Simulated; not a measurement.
# What other settings do to the phonons of Y2C monolayer

Wanted: the effect of changed and faulty phonon settings on Y2C monolayer.

Main program and level: unnamed code; DFT PBE, scalar-relativistic, plane waves, PAW.

### Step 1. Starting point

The cell holds 3 atoms: 1 C and 2 Y. Cell: a = 3.549 Å, b = 3.549 Å, c = 28.600 Å, α = 90.0°, β = 90.0°, γ = 120.0°. Vacuum lies along c.

### Step 2. Modes at Γ

The cell comes from relaxations at this level that are not shown. The zone centre comes first: it holds the modes that light can see, as far as symmetry allows. No field response is asked, since the mesh shows no gap.

Contents of input.yaml:

```yaml
crystal:
  lattice:
    - [3.5486746656, 0.0, 0.0]
    - [-1.7743373328, 3.0732424102, 0.0]
    - [0.0, 0.0, 28.6]
  atoms:
    - { symbol: C, position: [0.0, 0.0, 0.3496503497] }
    - { symbol: "Y", position: [0.3333333333, 0.6666666667, 0.3968657332] }
    - { symbol: "Y", position: [0.6666666667, 0.3333333333, 0.3024349661] }
  periodic: [true, true, false]
kpoints:
  mp_grid: { grid: [18, 18, 1] }
hamiltonian:
  xc: pbe
scf:
  occupations: { method: methfessel_paxton, width: 0.15 }
output:
  eigenvalues: true
phonons:
  method: dfpt
```

On the command line:

```console
$ dft run input.yaml --threads 8 --pin off --max-ram 14336MiB --backend cpu --events-out ev --progress --plain --runs-dir out
```

Numbers of over 12 decimals in the logs are rounded to 6 here.

Log:

```text
Warning: crystal.symmetry: narrowed to the stabiliser of the run's FFT grids — unitary ops 12 → 6. A phonons.method: dfpt run fills in the rows of the dynamical matrix that it does not solve by its symmetry operations, which is exact only for operations that map its FFT grids onto themselves: filled in by any other, the frequencies could depend on the order in which like atoms are typed, or, by more than the grids' own error, on where the crystal sits among the grids' points. Excluded: 6 operations. The run can therefore solve more perturbations, solve them on more k-points, or both, and cost more. [rest of the remark cut]
Engine: dft, aarch64-unknown-linux-gnu
Pseudopotentials: kind: paw
Pseudopotential: C, paw, valence charge 4, recommended cutoff 420 eV (normal), C.paw
Pseudopotential: Y, paw, valence charge 11, recommended cutoff 420 eV (normal), Y.paw
Functional definition: PBE
  parameter kappa = 0.804
  parameter beta = 0.066725
  exchange = pbe_x(kappa = kappa, mu = beta*pi^2/3)
  correlation = pbe_c(beta = beta)
Crystal: 3 atoms, lattice volume = 311.910 Å³
Basis set: ecut = 420 eV, 6017 PW (Γ), exchange–correlation on 48×48×384 points (8 copies of the dense FFT grid, shifted against one another)
Bands: 17, of which v1, the nominal top of the filled ones, is band 13 counted from 1 (12 counted from 0)
Symmetry: 12 space group operations
k-points: 91 of 324 (irreducible under 2 space group operations, time reversal used)
Non-local potential: C, projectors of the file, l = 0: 2, l = 1: 2, l = 2: 1
Non-local potential: Y, projectors of the file, l = 0: 3, l = 1: 2, l = 2: 2, l = 3: 1
PAW form: soft (Blöchl's): semilocal exchange-correlation on the pseudo side does not see the compensation charge
PAW one-centre angular grid: C, 110 points (default); XC on 64 Gauss nodes
PAW one-centre angular grid: Y, 590 points (default); XC on 64 Gauss nodes
Initial density: superposition of atomic densities (neutral atoms: chi_scale 0, normalization atom), corrected by the library's trained network
Initial wavefunctions: pseudopotential atomic-orbital guess
Functional: x = pbe(κ = 0.804, μ = 0.219515), c = pbe(β = 0.066725)
SCF iter   1: F=—  HF=-7948.126503 eV  |F-HF|=—  |Δ(HF+E_count)|=         —  Δρ=2.45e-3  dr2=6.19e-2  ethr=1.77e-3  ⟨swp⟩=8.9  Hψ=11200  notcnv=0
preconditioner: auto → LDOS  [metal: Δε(μ)=0.085 eV  Ē_g=4.523 eV  σ=0.150 eV  W_gap=0.46  n_scr=16 (ndim 8)  ℏωp=6.6 eV  f_vac=0.703  D(μ)=2.86/eV (n_scr^D=10)  β→1.0]
SCF iter   2: F=—  HF=-7948.122623 eV  |F-HF|=—  |Δ(HF+E_count)|=   3.88e-3  S|Δr|=    0.00e0  Δρ=1.82e-3  dr2=1.78e-2  ethr=2.38e-4  ⟨swp⟩=3.5  Hψ=3797  notcnv=0
SCF iter   3: F=—  HF=-7948.119648 eV  |F-HF|=—  |Δ(HF+E_count)|=   2.97e-3  S|Δr|=    0.00e0  Δρ=3.17e-4  dr2=1.17e-3  ethr=6.84e-5  ⟨swp⟩=2.9  Hψ=2843  notcnv=0
SCF iter   4: F=—  HF=-7948.119786 eV  |F-HF|=—  |Δ(HF+E_count)|=   1.38e-4  S|Δr|=    0.00e0  Δρ=1.06e-4  dr2=1.10e-4  ethr=4.51e-6  ⟨swp⟩=3.0  Hψ=2988  notcnv=0
SCF iter   5: F=—  HF=-7948.119810 eV  |F-HF|=—  |Δ(HF+E_count)|=   2.40e-5  S|Δr|=    0.00e0  Δρ=5.58e-5  dr2=1.59e-5  ethr=4.23e-7  ⟨swp⟩=3.2  Hψ=3126  notcnv=0
SCF iter   6: F=—  HF=-7948.119815 eV  |F-HF|=—  |Δ(HF+E_count)|=   4.69e-6  S|Δr|=    0.00e0  Δρ=1.80e-5  dr2=1.35e-6  ethr=6.10e-8  ⟨swp⟩=3.3  Hψ=3212  notcnv=0
SCF iter   7: F=—  HF=-7948.119931 eV  |F-HF|=—  |Δ(HF+E_count)|=   1.16e-4  S|Δr|=    0.00e0  Δρ=3.58e-6  dr2=4.79e-8  ethr=5.20e-9  ⟨swp⟩=3.3  Hψ=3229  notcnv=0
SCF iter   8: F=—  HF=-7948.119931 eV  |F-HF|=—  |Δ(HF+E_count)|=   1.00e-7  S|Δr|=    0.00e0  Δρ=8.13e-7  dr2=2.93e-9  ethr=1.84e-10  ⟨swp⟩=3.3  Hψ=3340  notcnv=0
SCF iter   9: F=—  HF=-7948.119931 eV  |F-HF|=—  |Δ(HF+E_count)|=   8.93e-9  S|Δr|=    0.00e0  Δρ=1.69e-7  dr2=1.15e-10  ethr=1.13e-11  ⟨swp⟩=3.2  Hψ=3153  notcnv=0
SCF iter  10: F=-7948.119931 eV  HF=-7948.119931 eV  |F-HF|=4.00e-11  |Δ(HF+E_count)|=   1.07e-9  S|Δr|=    0.00e0  Δρ=4.18e-8  dr2=6.86e-12  ethr=1.00e-12  ⟨swp⟩=12.8  Hψ=12145  notcnv=0
SCF 1 converged in 10 iterations: F = -7948.119931 eV  dr2 = 6.86e-12
  greatest PAW one-centre occupation: 0.993 electrons in one spin orbital (limit 2), on the Y atom at site 2 (counted from 0), in its partial waves of l = 0
DFPT response loops at Γ: preconditioner auto → none (partly filled bands, converged f_vac=0.698); β = 0.50; Broyden in place of MSR1
SCF converged after 10 iterations
Stability not checked: this state was not tested for a lower state beside it, because cold or Methfessel-Paxton smearing, or corrected tetrahedra, fill the levels in a way that the test cannot read (fill_not_monotonic; see scf.lower_state_search)
Free energy (F): -7948.119931 eV
Harris-Foulkes:  -7948.119931 eV  (|F-HF|=4.00e-11)
Internal energy: -7948.122508 eV  (E = F + TS)
E sigma→0 (E₀):  -7948.120575 eV
Entropy (-TS):   0.002577 eV (0.859 meV/atom)
Fermi energy:    -3.866081 eV
--- Per-component energies (eV) ---
  E_band       = -569.382383
  E_kinetic    = 698.756995
  E_local      = -32596.260672  (includes V_loc(G=0)·N_el)
  E_nonlocal   = 126.977033
  E_hartree    = 15885.773837
  E_xc         = -394.947362
  E_vxc        = -458.034128  (∫ρ·V_xc dr)
  E_paw        = -5749.331735  (= ΣΔE_a)
  E_vpaw       = -112.369167  (= ΣTr[D̂ρ^β])
  E_aug_tail   = 0.000011  (compensation charges beyond the density's cutoff)
  E_ewald      = 14080.909385
  E_smearing   = 0.002577  (= −TS)
  E_closure    = -0.000000  (closes the sum)
  Σ components = -7948.119931   (vs F -7948.119931, Δ=0.00e0)
--- Band table (eV; the first three rows and the last of 91) ---
  k-point 0: bands = [... 9 lower, -7.8488, -5.4100, -5.4100, -4.9812, -4.1641, -2.5775, -1.8481, -1.8481]
  k-point 1: bands = [... 9 lower, -7.7814, -5.6187, -5.3965, -4.7922, -4.1546, -2.5423, -2.0178, -1.7919]
  k-point 2: bands = [... 9 lower, -7.5878, -5.9413, -5.3614, -4.5274, -4.1188, -2.5040, -2.3556, -1.6298]
  k-point 90: bands = [... 9 lower, -6.6113, -5.9653, -5.6563, -3.7189, -3.4705, -2.9783, -2.3760, -0.8660]
--- Phonons (Γ-DFPT): 6 representative perturbations + reference, on 91 of 324 k-points (Σ response iterations 32) ---
  ASR residual: 5.344e-5 → 0.000e0 eV/Å²; symmetrization residual: 1.426e-5 eV/Å²
  The last average, over the group as it would stand without the narrowing to the FFT grids, took up to 3.392e-7 eV/Å² of the zone centre's force constants
  ASR residual per site (eV/Å²): 2.28e-5 5.28e-5 5.34e-5
  Γ frequencies (cm⁻¹): 0.00 0.00 0.00 128.58 128.58 205.12 221.87 392.00 392.00
  non-analytic LO–TO correction: not included (Born effective charges unavailable; polar crystals: no LO–TO splitting at Γ)
```

Elapsed: 49 s, on 8 threads of Arm Neoverse V2, shared host; peak memory 2 GiB.

In the SCF lines HF is the Harris–Foulkes energy and dr2 the Hartree energy of the density residual, in eV; the loop may stop once dr2 is under the threshold and the program's other checks hold. Hψ counts applications of the Hamiltonian.

This step gave:

```
gap on the k-mesh                                       : 0 eV
sum-rule residual before enforcement                    : 5.34e-5 eV/Å²
point group                                             : -3m
area per atom                                           : 3.635 Å²
highest optical mode at the zone centre (no LO-TO term) : 392 cm⁻¹
lowest optical zone-centre mode                         : 128.6 cm⁻¹
```

Patterns of degenerate modes are one choice out of their space. The modes at Γ (shares of kinetic energy by element, %):

```csv
mode,frequency (cm⁻¹),symmetry,C %,Y %
1,0.0,acoustic,6,94
2,0.0,acoustic,6,94
3,0.0,acoustic,6,94
4,128.6,Eg,0,100
5,128.6,Eg,0,100
6,205.1,A1g,0,100
7,221.9,A2u,94,6
8,392.0,Eu,94,6
9,392.0,Eu,94,6
```

Displacements in mode 5 (128.6 cm⁻¹), the largest set to 1:
```
C1   0.00  0.00  0.00
Y2  -0.42  1.00  0.00
Y3   0.42 -1.00  0.00
```

Displacements in mode 6 (205.1 cm⁻¹), the largest set to 1:
```
C1   0.00  0.00  0.00
Y2   0.00  0.00  1.00
Y3   0.00  0.00 -1.00
```

Before it was imposed, the acoustic sum rule was missed by 5.3e-5 eV/Å². Small misses are needed for a sound result but don't prove that mesh and cutoff are converged. The lowest optical mode is real, 129 cm⁻¹.

### Step 3. Response at finite wavevector

Stability and thermal properties need the whole zone. Linear response on a 6×6×1 q mesh gives force constants as far as a supercell of that size would.

input.yaml, as its differences from that of step 2:

```diff
@@ -20 +20,10 @@
   method: dfpt
+  qmesh: [6, 6, 1]
+  temperatures: { t_max: 1000, t_step: 50 }
+  qpath:
+    path:
+      - [0.0, 0.0, 0.0]
+      - [0.5, 0.0, 0.0]
+      - [0.33333333, 0.33333333, 0.0]
+      - [0.0, 0.0, 0.0]
+    npoints: 10
```

Log:

```text
[...]
Crystal: 3 atoms, lattice volume = 311.910 Å³
Basis set: ecut = 420 eV, 6017 PW (Γ), exchange–correlation on 48×48×384 points (8 copies of the dense FFT grid, shifted against one another)
Bands: 17, of which v1, the nominal top of the filled ones, is band 13 counted from 1 (12 counted from 0)
Symmetry: 12 space group operations
k-points: 37 of 324 (irreducible under 6 space group operations, time reversal used)
[...]
SCF iter   1: F=—  HF=-7948.126362 eV  |F-HF|=—  |Δ(HF+E_count)|=         —  Δρ=2.44e-3  dr2=6.23e-2  ethr=1.77e-3  ⟨swp⟩=8.7  Hψ=4457  notcnv=0
[...]
SCF iter  10: F=-7948.119931 eV  HF=-7948.119931 eV  |F-HF|=3.00e-11  |Δ(HF+E_count)|=   1.18e-9  S|Δr|=    0.00e0  Δρ=4.87e-8  dr2=9.47e-12  ethr=1.00e-12  ⟨swp⟩=10.2  Hψ=5339  notcnv=0
SCF 1 converged in 10 iterations: F = -7948.119931 eV  dr2 = 9.47e-12
[...]
phonons: the bands overlap, so this run is a metal and interpolates without the dipole-dipole term. If the crystal is really an insulator or semiconductor, its LO-TO splitting is missing
NSCF: frozen V_eff on 37 k-points
WARN: eigensolver did not converge in 4 slots of this pass, the one above among them; of largest residual over every band (k=34): 1 band(s) unlocked (lowest unlocked band 16, counted from 0; max residual 1.42e-4 eV among the unlocked bands, 1.42e-4 eV over every band); of lowest unlocked band (k=4): band 16
[...]
DFPT response loops at q = (0, 0, 0) (fractional): preconditioner auto → none (partly filled bands, converged f_vac=0.698); β = 0.50; Broyden in place of MSR1
[...]
SCF converged after 10 iterations
[...]
Free energy (F): -7948.119931 eV
[...]
Internal energy: -7948.122508 eV  (E = F + TS)
E sigma→0 (E₀):  -7948.120575 eV
Entropy (-TS):   0.002577 eV (0.859 meV/atom)
Fermi energy:    -3.866081 eV
[...]
--- Band table (eV; the first three rows and the last of 37) ---
  k-point 0: bands = [... 9 lower, -7.8488, -5.4100, -5.4100, -4.9812, -4.1641, -2.5775, -1.8481, -1.8481]
  k-point 1: bands = [... 9 lower, -7.7814, -5.6187, -5.3965, -4.7922, -4.1546, -2.5423, -2.0178, -1.7919]
  k-point 2: bands = [... 9 lower, -7.5878, -5.9413, -5.3614, -4.5274, -4.1188, -2.5040, -2.3556, -1.6298]
  k-point 36: bands = [... 9 lower, -6.2700, -6.2700, -5.5515, -3.2557, -3.2557, -3.2032, -2.1503, -0.5561]
--- Phonons (Γ-DFPT): 6 representative perturbations + reference (Σ response iterations 28) ---
  ASR residual: 6.249e-5 → 0.000e0 eV/Å²; symmetrization residual: 1.473e-6 eV/Å²
[...]
ASR residual per site (eV/Å²): 2.85e-5 6.23e-5 6.25e-5
  Γ frequencies (cm⁻¹): 0.00 0.00 0.00 128.58 128.58 205.12 221.87 392.00 392.00
--- Phonons (arbitrary-q DFPT): 7 irreducible q on the 6×6×1 mesh ---
  q = [0.0000, 0.0000, 0.0000] (star 1, of the zone-centre solve; hermiticity 3.99e-7, symmetrization 1.93e-13, taken by the last average 1.96e-8): -0.00 -0.00 0.00 128.58 128.58 205.12 221.87 392.00 392.00
  q = [0.0000, 0.1667, 0.0000] (star 6, 9 solved perturbations on 171 of 324 k-point pairs; hermiticity 4.76e-7, symmetrization 1.20e-8, taken by the last average 7.32e-8): 29.83 59.64 89.14 133.15 141.19 198.12 304.86 383.40 398.51
[...]
q = [0.1667, 0.1667, 0.0000] (star 6, 6 solved perturbations in 1485 linear systems a pass and spin channel, the states on 324 of 324 k-point pairs; hermiticity 4.43e-7, symmetrization 5.35e-10, taken by the last average 1.17e-7): 70.13 99.92 119.62 139.61 154.74 196.24 347.26 391.16 430.71
[...]
sum rule: each row above includes the acoustic sum rule's correction from the zone centre's row sums; it moved no ω² by more than (0.80 cm⁻¹)²
  mesh force constants: q→R imaginary residual 1.26e-18; ASR residual 6.249e-5 → 0.000e0 eV/Å²; symmetrization residual 9.770e-15 eV/Å²
  interpolated dispersion: 31 rows × 9 modes
  density of states and harmonic sums: on the 24×24×1 q-mesh, interpolated from the force constants of a 6×6×1 supercell (no non-analytic term)
  largest difference from the sums on the solved wave vectors: F 2.69e-2 eV, S 3.36e-5 and C_V 6.73e-6 eV/K
  zero-point energy: 0.123542 eV/cell   skipped modes (ω ≤ 0): 3   left out of the sums: 5.79e-4 of the cell's modes: C_V's classical limit lies that fraction below 3 k_B per atom; for a crystal, a wire or a layer, F and S can be off by more, and a phonons.interpolated_qmesh denser along its periods is the remedy for the sampling
```

The job ended after 11 min (8 threads; peak memory 3.7 GiB).

This step gave:

```yaml
sum_rule_residual_before_enforcement: 6.25e-5 eV/Å²
lowest_frequency_on_the_path: 0 cm⁻¹
highest_frequency_on_the_path_or_at_a_solved_wavevector: 484.3 cm⁻¹
mean_frequency: 221.6 cm⁻¹
lowest_mode_on_the_q_mesh_acoustic_modes_at_gamma_apart: 29.83 cm⁻¹
zero_point_energy_per_atom: 41.18 meV
heat_capacity_at_300_k: 22.21 J/(mol atoms K)
vibrational_entropy_at_300_k: 29.62 J/(mol atoms K)
```

Frequencies (cm⁻¹) solved at each irreducible wavevector; negative means imaginary. Frequencies by wavevector, by row:

```csv
q in reciprocal lattice units,star,mode 1,mode 2,mode 3,mode 4,mode 5,mode 6,mode 7,mode 8,mode 9
0 0 0,1,0,0,0,128.6,128.6,205.1,221.9,392,392
0 0.1667 0,6,29.8,59.6,89.1,133.2,141.2,198.1,304.9,383.4,398.5
0 0.3333 0,6,88.2,104.7,120.8,135.2,161.8,197.6,355.6,381.7,450.8
0 -0.5 0,3,118.2,126.6,135,136.4,183.1,195,357.4,383.4,484.3
0.1667 0.1667 0,6,70.1,99.9,119.6,139.6,154.7,196.2,347.3,391.2,430.7
0.1667 0.3333 0,12,117.2,126.7,132.9,149.2,170.7,193.3,362.1,402.3,466.2
0.3333 0.3333 0,2,137.7,137.7,138.7,167.3,167.3,184.9,353.1,438.8,438.8
```

Symmetry leaves 7 wavevectors to solve. The lowest mode among them, the acoustic zeros apart, lies at q = (0, 0.167, 0) and is real, 29.8 cm⁻¹.

### Step 4. Test: SCF threshold 1e-05 eV

The change under test: SCF threshold 1e-05 eV. Left out, the threshold of a response run is 1e-10 eV or tighter, since second derivatives need a tighter ground state than energies do; the typed value is looser. Against the base run the input also has a 2×2×1 q mesh and a cap on SCF iterations.

input.yaml, as its differences from that of step 3:

```diff
@@ -16,2 +16,4 @@
   occupations: { method: methfessel_paxton, width: 0.15 }
+  max_iter: 70
+  convergence: { dr2_threshold: 1.0e-05 }
 output:
@@ -20,3 +22,3 @@
   method: dfpt
-  qmesh: [6, 6, 1]
+  qmesh: [2, 2, 1]
   temperatures: { t_max: 1000, t_step: 50 }
```

Log:

```text
[...]
Crystal: 3 atoms, lattice volume = 311.910 Å³
Basis set: ecut = 420 eV, 6017 PW (Γ), exchange–correlation on 48×48×384 points (8 copies of the dense FFT grid, shifted against one another)
Bands: 17, of which v1, the nominal top of the filled ones, is band 13 counted from 1 (12 counted from 0)
Symmetry: 12 space group operations
k-points: 37 of 324 (irreducible under 6 space group operations, time reversal used)
[...]
SCF iter   1: F=—  HF=-7948.126362 eV  |F-HF|=—  |Δ(HF+E_count)|=         —  Δρ=2.44e-3  dr2=6.23e-2  ethr=1.77e-3  ⟨swp⟩=8.7  Hψ=4457  notcnv=0
[...]
SCF iter   6: F=-7948.119930 eV  HF=-7948.119930 eV  |F-HF|=8.66e-8  |Δ(HF+E_count)|=   2.16e-6  S|Δr|=    0.00e0  Δρ=1.82e-5  dr2=1.37e-6  ethr=3.85e-8  ⟨swp⟩=22.0  Hψ=8355  notcnv=0
SCF 1 converged in 6 iterations: F = -7948.119930 eV  dr2 = 1.37e-6
  Residual-converged pass: ⟨swp⟩=1.1  Hψ=786  notcnv=0  max |occ|·‖R‖ = 7.0e-9 eV (tolerance 1.0e-8 eV)  dr2=1.37e-6  dr2_onsite=1.64e-8  max |Δocc| = 3.1e-10
[...]
SCF converged after 6 iterations
[...]
Free energy (F): -7948.119930 eV
[...]
Internal energy: -7948.122511 eV  (E = F + TS)
E sigma→0 (E₀):  -7948.120575 eV
Entropy (-TS):   0.002581 eV (0.860 meV/atom)
Fermi energy:    -3.865286 eV
[...]
--- Band table (eV; the first three rows and the last of 37) ---
  k-point 0: bands = [... 9 lower, -7.8480, -5.4090, -5.4090, -4.9803, -4.1632, -2.5767, -1.8475, -1.8475]
  k-point 1: bands = [... 9 lower, -7.7805, -5.6178, -5.3956, -4.7913, -4.1537, -2.5415, -2.0171, -1.7913]
  k-point 2: bands = [... 9 lower, -7.5870, -5.9405, -5.3605, -4.5265, -4.1179, -2.5032, -2.3548, -1.6292]
  k-point 36: bands = [... 9 lower, -6.2691, -6.2691, -5.5505, -3.2549, -3.2549, -3.2024, -2.1495, -0.5554]
[...]
ASR residual: 4.331e-2 → 0.000e0 eV/Å²; symmetrization residual: 1.797e-7 eV/Å²
[...]
ASR residual per site (eV/Å²): 4.33e-2 1.45e-2 1.45e-2
  Γ frequencies (cm⁻¹): 0.00 0.00 0.00 128.59 128.59 205.10 221.83 392.02 392.02
--- Phonons (arbitrary-q DFPT): 2 irreducible q on the 2×2×1 mesh ---
[...]
interpolated dispersion: 31 rows × 9 modes
[...]
```

Run time: 87 s. Hardware: 8 threads; peak memory 1.7 GiB.

Numbers from this step:

```yaml
sum_rule_residual_before_enforcement: 0.04331 eV/Å²
mean_frequency: 222.4 cm⁻¹
highest_optical_mode_at_the_zone_centre_no_lo_to_term: 392.0 cm⁻¹
lowest_mode_on_the_q_mesh_acoustic_modes_at_gamma_apart: 118.2 cm⁻¹
zero_point_energy_per_atom: 41.34 meV
heat_capacity_at_300_k: 22.20 J/(mol atoms K)
vibrational_entropy_at_300_k: 29.05 J/(mol atoms K)
```

Frequencies (cm⁻¹) solved at each irreducible wavevector; negative means imaginary. Frequencies by wavevector, by row:

```csv
q in reciprocal lattice units,star,mode 1,mode 2,mode 3,mode 4,mode 5,mode 6,mode 7,mode 8,mode 9
0 0 0,1,0,0,0,128.6,128.6,205.1,221.8,392,392
0 -0.5 0,3,118.2,126.6,135,136.4,183.1,195,357.4,383.4,484.3
```

Patterns of degenerate modes are one choice out of their space. Modes at Γ, with each element's share of the kinetic energy:

```csv
mode,frequency (cm⁻¹),symmetry,C %,Y %
1,0.0,acoustic,6,94
2,0.0,acoustic,6,94
3,0.0,acoustic,6,94
4,128.6,Eg,0,100
5,128.6,Eg,0,100
6,205.1,A1g,0,100
7,221.8,A2u,94,6
8,392.0,Eu,94,6
9,392.0,Eu,94,6
```

With SCF threshold 1e-05 eV the modes at Γ move by less than 0.1 cm⁻¹.

(Part 1 of 2 ends here.)

[Logs are printed without paths, hosts, clocks, repeated set-up lines and the standing remarks that a program may print on its own settings, such as how far it seeks lower states.]

[Hosts, paths, dates, database ids (printed as entryN), source tags and the programs' standing remarks are cut or masked in the printed files.]
